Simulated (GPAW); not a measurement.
# Mo2NOS MXene monolayer in an electric field, part 2 of 2

Wanted: the out-of-plane polarisability of Mo2NOS MXene monolayer.

GPAW 26.7.0; GPAW, PAW setups; layer in a repeated cell with vacuum, relaxation of atoms and in-plane cell (the session's first sound run).

So far. Step 5 (Field on): The dipole is now -0.0848 e Å, against -0.055 in the run without a field.

### 8. In a field (continued)

Level of this step: GPAW, PAW setups; slab in vacuum (GPAW).

The electrostatic potential energy of an electron (without an applied field's), less the Fermi level, planar mean by z:

```csv
z (Å),"electrostatic potential energy of an electron (without an applied field's), less the Fermi level, planar mean (eV)"
0.0,5.77
0.5,5.46
1.0,5.46
1.5,5.46
2.0,5.46
2.5,5.46
3.0,5.46
3.5,5.46
4.0,5.46
4.5,5.44
5.0,5.34
5.5,4.92
6.0,2.85
6.5,-6.25
7.0,-22.9
7.5,-8.69
8.0,-9.14
8.5,-25.3
9.0,-19.6
9.5,-5.97
10.0,-11.9
10.5,-8.23
11.0,-16.1
11.5,-28.1
12.0,-13.8
12.5,-12.0
13.0,-0.848
13.5,5.07
14.0,5.92
14.5,6.05
15.0,6.07
15.5,6.07
16.0,6.07
16.5,6.07
17.0,6.07
17.5,6.07
18.0,6.08
18.5,6.08
19.0,6.08
19.5,5.88
```

The dipole is now -0.0253 e Å, against -0.055 in the run without a field.

### 9. Field on

Input file run.py:

```python
import json
import numpy as np
from ase import Atoms
from gpaw import GPAW, PW
from gpaw.external import ConstantElectricField

slab = Atoms(
    ['S', 'Mo', 'N', 'Mo', 'O'],
    positions=[
        [-0.00000, 1.69701, 7.00000],
        [1.46966, 0.84851, 8.66128],
        [-0.00000, -0.00000, 10.13573],
        [-0.00000, 1.69701, 11.46004],
        [1.46966, 0.84851, 12.61845]],
    cell=[[2.93931, -0.0, 0.0], [-1.46966, 2.54552, 0.0], [0.0, 0.0, 19.6184]],
    pbc=[True, True, False])

slab.calc = GPAW(mode=PW(500), xc='PBE', kpts={'size': (12, 12, 1), 'gamma': True},
                 occupations={'name': 'fermi-dirac', 'width': 0.05}, nbands='160%',
                 convergence={'density': 1e-05}, maxiter=200,
                 poissonsolver={'dipolelayer': 'xy'},
                 external=ConstantElectricField(0.2, [0, 0, 1]),
                 symmetry={'tolerance': 1e-3}, txt='slab.txt')
result = {}
energy = slab.get_potential_energy()
fermi = slab.calc.get_fermi_level()
v = slab.calc.get_electrostatic_potential().mean((0, 1)) - fermi
n = slab.calc.get_pseudo_density().mean((0, 1))
L = slab.cell[2, 2]
z = np.arange(len(v)) * L / len(v)
low, high = slab.positions[:, 2].min(), slab.positions[:, 2].max()
below, above = np.interp([low - 4.8, high + 4.8], z, v)
slopes = [np.interp(x, z, np.gradient(v, z)) for x in (low - 4.8, high + 4.8)]
eps = np.array([[slab.calc.get_eigenvalues(k, s) for k in range(len(slab.calc.get_ibz_k_points()))]
                for s in range(slab.calc.get_number_of_spins())]) - fermi
top, bottom = eps[eps < 0].max(), eps[eps > 0].min()
dipole = slab.get_dipole_moment()[2]
print(f'energy {energy:.4f} eV, Fermi level {fermi:.4f} eV, dipole {dipole:.5f} e A')
print(f'potential 4.8 A off the faces, from the Fermi level: lower {below:.4f} eV, upper {above:.4f} eV')
print(f'slope of the potential there: lower {slopes[0]:.5f}, upper {slopes[1]:.5f} eV/A')
print(f'nearest levels on the mesh: {top:.4f} and {bottom:.4f} eV')
print('magnetic moment', round(slab.get_magnetic_moment(), 3))
result.update(energy=energy, fermi=fermi, dipole=dipole, below=below, above=above, slopes=slopes, edges=[top, bottom],
              z=z.tolist(), v=v.tolist(), n=n.tolist(), positions=slab.positions.tolist(),
              forces=slab.get_forces(apply_constraint=False).tolist(), moments=slab.get_magnetic_moments().tolist())
json.dump(result, open('result.json', 'w'))
```

Command:

```bash
OMP_NUM_THREADS=1 OPENBLAS_NUM_THREADS=1 python run.py
```

The log of the run:

```text
energy -42.6224 eV, Fermi level 1.1807 eV, dipole 0.00448 e A
potential 4.8 A off the faces, from the Fermi level: lower 5.8509 eV, upper 5.7426 eV
slope of the potential there: lower -0.00073, upper 0.00057 eV/A
nearest levels on the mesh: -0.0041 and 0.0762 eV
magnetic moment 0.0
```

Wall time 1.9 min (1 thread of AMD EPYC 9R14 (Zen 4), shared host); peak memory 0.47 GiB.

The dipole is now 0.00448 e Å, against -0.055 in the run without a field.

### 10. Field on

Edit run.py of step 9 so:

```diff
@@ -21,3 +21,3 @@
                  poissonsolver={'dipolelayer': 'xy'},
-                 external=ConstantElectricField(0.2, [0, 0, 1]),
+                 external=ConstantElectricField(0.3, [0, 0, 1]),
                  symmetry={'tolerance': 1e-3}, txt='slab.txt')
```

The log of the run:

```text
energy -42.6244 eV, Fermi level 1.1633 eV, dipole 0.03425 e A
potential 4.8 A off the faces, from the Fermi level: lower 6.2396 eV, upper 5.4114 eV
slope of the potential there: lower -0.00076, upper 0.00057 eV/A
nearest levels on the mesh: -0.0045 and 0.0764 eV
magnetic moment 0.0
```

Elapsed: 1.8 min, on 1 thread; peak memory 0.47 GiB.

The dipole is now 0.0342 e Å, against -0.055 in the run without a field.

### 11. The series

The members are put on one axis.

This step: induced dipole against applied field (GPAW 26.7.0).

Dipole along the normal against field:

```csv
field (V/Å),dipole along the normal (e·Å)
-0.200,-0.114
-0.100,-0.0848
-0.050,-0.0699
0.000,-0.0552
0.050,-0.0402
0.100,-0.0253
0.200,0.00448
0.300,0.0342
```

### 12. A changed run

One more run, with changed settings.

This step: GPAW, PAW setups; slab in vacuum (GPAW 26.7.0).

Edit run.py of step 10 so:

```diff
@@ -4,3 +4,2 @@
 from gpaw import GPAW, PW
-from gpaw.external import ConstantElectricField
 
@@ -19,5 +18,4 @@
                  occupations={'name': 'fermi-dirac', 'width': 0.05}, nbands='160%',
-                 convergence={'density': 1e-05}, maxiter=200,
+                 convergence={'density': 1e-05}, maxiter=3,
                  poissonsolver={'dipolelayer': 'xy'},
-                 external=ConstantElectricField(0.3, [0, 0, 1]),
                  symmetry={'tolerance': 1e-3}, txt='slab.txt')
```

The log of the run:

```text
gpaw.KohnShamConvergenceError
```

The job ended after 8.9 s (1 thread; peak memory 0.23 GiB).

No converged result was reached; the numbers in the log don't describe the system.

The fault put into the input: too few SCF iterations (maxiter = 3).

### 13. What came out

| Property | Result |
| --- | --- |
| work function, upper and lower face | 6.408 and 5.076 eV |
| dipole along the normal | -0.0552 e Å |
| induced dipole per field | 0.298 e Å per V/Å |
| out-of-plane polarisability per area, α/(ε0 A) | 7.20 Å |

**Reading.** The field induces 0.298 e Å per V/Å, a polarisable thickness α/(ε0 A) of 7.20 Å beside 5.62 Å between the outermost nuclei. A perfect conductor would give the distance between its two image planes; a dielectric of thickness t gives t(1 - 1/ε). The two faces differ by 1.3 eV, the step that the slab's dipole makes (e p/(ε0 A) gives 1.3 eV), so the dipole layer is needed. The induced dipole is linear in the field over this range. The relaxation of atoms and cell ran in a fully periodic cell without the dipole layer, so the atoms of this polar layer felt a small spurious field. The cell holds an odd number of electrons, so without spin polarisation it must come out metallic and without a moment, whatever its true state. The layer's cell and atoms come from the relaxation; spin-orbit coupling and temperature are left out.

[Logs are printed without paths, hosts, clocks, repeated set-up lines and the standing remarks that a program may print on its own settings, such as how far it seeks lower states.]

[Hosts, paths, dates, database ids (printed as entryN), source tags and the programs' standing remarks are cut or masked in the printed files.]
